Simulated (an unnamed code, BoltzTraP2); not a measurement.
# Carriers in LiTlF2 (invented, alpha-NaFeO2 type), part 4 of 4

How do electrons and holes move in LiTlF2 (invented, alpha-NaFeO2 type)? Find the band edges, their curvature and the transport coefficients against doping.

unnamed code; DFT PBEsol, scalar-relativistic, plane waves, PAW.

So far. Step 9 (Effective masses): The refined gap is 1.406 eV, 32 meV under the value on the ground-state mesh, which misses an extremum. Spin–orbit coupling is left out, and with these heavy atoms it can move the edges and change the masses. Step 10 (Transport from the interpolated bands): The thermal density-of-states mass of electrons, 0.78 mₑ, agrees with 0.84 mₑ from the curvature and the valley count.

## 11. The same bands in BoltzTraP2

A public code on the same bands checks the own sums.

This step: DFT PBEsol, scalar-relativistic, plane waves, PAW; rigid bands, constant relaxation time (BoltzTraP2 26.3.1).

Command:

```
$ btp2 -vv -n 2 interpolate -m 5 -e -0.2 -E 0.2 boltztrap.boltztrap
$ btp2 -vv -n 2 integrate interpolation.bt2 300:1000:300
```

Numbers of over 12 decimals in the logs are rounded to 6 here.

The log of the run:

```text
[... loader messages cut ...]
INFO    │ successfully loaded a VASP calculation
INFO    │ Fermi energy: 0.224718
INFO    │ Number of independent second-order linear response tensors: 2
INFO    │ Nvalence (before BANDANA) = 30.0
INFO    │ BANDANA output
INFO    │ 8 -0.053002 0.055639 True
INFO    │ 9 0.052698 0.105654 True
INFO    │ 10 0.074373 0.124491 True
INFO    │ 11 0.094328 0.124491 True
INFO    │ 12 0.102019 0.131875 True
INFO    │ 13 0.115108 0.131903 True
INFO    │ 14 0.128837 0.198856 True
INFO    │ 15 0.250577 0.416635 True
INFO    │ 16 0.330142 0.557329 True
INFO    │ Nvalence (after BANDANA chops off low and high lying bands) = 14.0
INFO    │ there are 580 irreducible k points in the input
INFO    │ 2900 irreducible k points have been requested
INFO    │ 12 unique rotations
INFO    │ 34800 total k points in the sphere
INFO    │ 3052 irreducible k points have been generated
INFO    │ the interpolation took 1.44 s
INFO    │ about to save the results to <dir>
INFO    │ saving the results took 0.219 s
INFO    │ successfully loaded a BT2 calculation
INFO    │ Fermi energy: 0.224718
INFO    │ sucessfully loaded interpolation.bt2
INFO    │ rebuilding the bands took 1.98 s
INFO    │ computing the DOS took 1.62 s
INFO    │ smoothing the DOS took 0.00135 s
INFO    │ Temperatures: [300. 600. 900.]
INFO    │ Fermi level from DFT: 0.224718
INFO    │ Refined Fermi level: 0.224970
INFO    │ Intrinsic chemical potential for each T: [0.22497029 0.22497029 0.22497029]
INFO    │ Chemical potentials: [-0.0266532  -0.02617844 -0.02570367 ...  0.53356514  0.5340399
INFO    │   0.53451466]
INFO    │ computing the FD moments took 0.85 s
INFO    │ trace output file: interpolation.trace
INFO    │ conductivity/seebeck output file: interpolation.condtens
INFO    │ Hall coefficient output file: interpolation.halltens
INFO    │ JSON output file: interpolation.btj
```

Run time: 12 s. Hardware: 2 threads of Intel Xeon Platinum 8259CL at 2.50GHz (Skylake/Cascade Lake), shared host; peak memory 1.4 GiB; 14 s of CPU time.

Resolved: 1.6 or more steps of the interpolation mesh to the thermal or Fermi wavevector, and some 400 points in the thermal shell; interpolated between the rows of .condtens and .halltens to the stated doping; y agrees with x. Transport, by row:

```csv
T (K),"doping (cm^-3, + holes)",mu - E_VBM (eV),S x (uV/K),S z (uV/K),sigma/tau x (1/(Ω m s)),sigma/tau z (1/(Ω m s)),kappa_e/tau x (W/(m K s)),kappa_e/tau z (W/(m K s)),"R_H xyz, B along z (cm³/C)",resolved by the mesh
300,-1.00e21,1.764,-40.3,-11.4,1.18e20,1.42e19,8.77e14,9.56e13,-0.00357,no
300,-3.00e20,1.583,-68.3,-53.7,3.55e19,6.56e18,2.67e14,4.33e13,-0.0121,no
300,-1.00e20,1.492,-112.7,-105.3,1.27e19,2.52e18,8.44e13,1.55e13,-0.0379,no
300,-3.00e19,1.433,-191.7,-187.6,3.95e18,7.97e17,2.35e13,4.55e12,-0.135,no
300,-1.00e19,1.396,-275.8,-273.8,1.31e18,2.66e17,8.03e12,1.51e12,-0.426,no
300,-1.00e18,1.332,-465.1,-467.6,1.34e17,2.67e16,8.30e11,1.49e11,-4.32,no
300,1.00e18,0.1507,674.2,677.4,3.13e16,1.28e16,1.42e11,6.07e10,4.84,yes
300,1.00e19,0.0908,475.9,479.2,3.13e17,1.28e17,1.42e12,6.11e11,0.483,yes
300,3.00e19,0.0616,381.3,384.7,9.39e17,3.85e17,4.29e12,1.84e12,0.161,yes
300,1.00e20,0.0277,278.1,281.7,3.12e18,1.28e18,1.46e13,6.28e12,0.0478,yes
300,3.00e20,-0.0089,185.3,189.3,9.31e18,3.84e18,4.63e13,1.99e13,0.0155,yes
300,1.00e21,-0.071,92.6,97.9,2.99e19,1.27e19,1.76e14,7.75e13,0.00418,yes
600,-1.00e21,1.753,-71.3,-24.3,1.18e20,1.31e19,1.64e15,1.45e14,-0.00347,yes
600,-3.00e20,1.568,-123.7,-96.6,3.64e19,6.03e18,4.87e14,6.42e13,-0.0117,yes
600,-1.00e20,1.464,-192.2,-172.5,1.24e19,2.28e18,1.59e14,2.31e13,-0.0367,no
600,-3.00e19,1.383,-284.2,-267.7,3.78e18,7.14e17,4.68e13,7.02e12,-0.126,yes
600,-1.00e19,1.32,-375.1,-359.7,1.27e18,2.41e17,1.55e13,2.34e12,-0.384,yes
600,-1.00e18,1.198,-571.6,-556.8,1.27e17,2.42e16,1.55e12,2.35e11,-3.87,yes
600,1.00e18,0.3404,739.7,748,2.95e16,1.26e16,2.57e11,1.21e11,4.18,yes
600,1.00e19,0.2211,541.3,549.7,2.94e17,1.26e17,2.58e12,1.21e12,0.418,yes
600,3.00e19,0.1636,446.7,455.1,8.83e17,3.78e17,7.75e12,3.65e12,0.139,yes
600,1.00e20,0.099,343.2,351.8,2.93e18,1.26e18,2.60e13,1.23e13,0.0413,yes
600,3.00e20,0.0353,249.5,258.4,8.72e18,3.77e18,7.98e13,3.77e13,0.0134,yes
600,1.00e21,-0.0518,150.3,160.3,2.81e19,1.24e19,2.81e14,1.34e14,0.00364,yes
900,-1.00e21,1.738,-100.1,-38.5,1.16e20,1.17e19,2.27e15,1.61e14,-0.00346,yes
900,-3.00e20,1.541,-169.1,-126,3.61e19,5.32e18,6.93e14,6.71e13,-0.0117,yes
900,-1.00e20,1.418,-248.2,-212,1.22e19,1.99e18,2.30e14,2.44e13,-0.036,yes
900,-3.00e19,1.31,-345.4,-311.9,3.69e18,6.23e17,6.86e13,7.51e12,-0.122,yes
900,-1.00e19,1.221,-438,-405.3,1.23e18,2.10e17,2.28e13,2.53e12,-0.367,yes
900,-1.00e18,1.041,-634.5,-601.2,1.24e17,2.12e16,2.44e12,3.22e11,-3.67,yes
900,1.00e18,0.5474,762,782.5,2.75e16,1.23e16,1.05e12,2.86e11,3.43,yes
900,1.00e19,0.3687,578.8,590.1,2.73e17,1.22e17,3.33e12,1.63e12,0.362,yes
900,3.00e19,0.2829,484.3,495.5,8.17e17,3.67e17,9.80e12,4.85e12,0.12,yes
900,1.00e20,0.1874,380.7,392,2.72e18,1.22e18,3.27e13,1.62e13,0.0358,yes
900,3.00e20,0.0962,286.6,298,8.07e18,3.65e18,9.89e13,4.91e13,0.0116,yes
900,1.00e21,-0.0186,185.1,197,2.60e19,1.20e19,3.35e14,1.67e14,0.00316,yes
```

Where its mesh resolves the carriers it lies within 1 µV/K of the own sums, in the mean over directions.

## 12. What came out

```json
{
  "gap": "1.406 eV, indirect",
  "valence-band maximum": "k = (0.09, 0.44, -0.19)",
  "conduction-band minimum": "F",
  "electron masses (mₑ)": "0.118, 0.604, 0.938",
  "electron valleys": "3",
  "hole masses (mₑ)": "0.501, 1.17, 55.8",
  "hole valleys": "12",
  "Seebeck coefficient at 300 K, n-type 1e19 cm⁻³ (x, y, z)": "-274, -274, -270 µV/K",
  "Seebeck coefficient at 300 K, p-type 1e19 cm⁻³ (x, y, z)": "476, 476, 480 µV/K"
}
```

LiTlF2 (invented, alpha-NaFeO2 type) has an indirect gap of 1.41 eV at this level, from k = (0.09, 0.44, -0.19) to F, with conductivity masses of 0.27 mₑ (from the curvature) for electrons and 1.1 mₑ for holes. The conduction valley is strongly anisotropic: its heaviest mass is 7.9 times its lightest. At 1e20 cm⁻³ and 300 K the power factor over τ is larger for holes, by a factor of 1.7; equal relaxation times are assumed, which favours heavy bands. At low doping and high temperature, carriers excited across this gap cut the Seebeck coefficient and raise the Lorenz number. BoltzTraP2 and the finer own interpolation differ by 0 µV/K in the median over 29 shared points, 1 at most. Between 1e17 and 1e18 cm⁻³ the Seebeck coefficient of holes falls by 198 µV/K, the (k/e) ln 10 = 198 µV/K a decade of a non-degenerate gas. At 300 K and 1e18 cm⁻³ the holes give a Lorenz number of 1.50e-8 V²/K², against 1.86e-8 for one parabolic band: bands that are flat along one direction or narrow against kT pull it down (1.49e-8 in two dimensions). Semilocal functionals usually give gaps that are too small, and light masses that are too light along with them. Spin–orbit coupling is left out, which can shift and split bands of the heavier elements. The structure was built on a prototype and is not known to exist; its stability against other structures was not tested. A valley off the symmetry points is so flat that its masses mean little at room temperature. Heavy hole masses rest on level differences of a few meV, which the changing plane-wave count disturbs at this cutoff; they can be off by a quarter.

[Launcher and loader lines and one remark on files are left out of these logs.]

[Logs are printed without paths, hosts, clocks, repeated set-up lines and the standing remarks that a program may print on its own settings, such as how far it seeks lower states.]

[Hosts, paths, dates, database ids (printed as entryN), source tags and the programs' standing remarks are cut or masked in the printed files.]
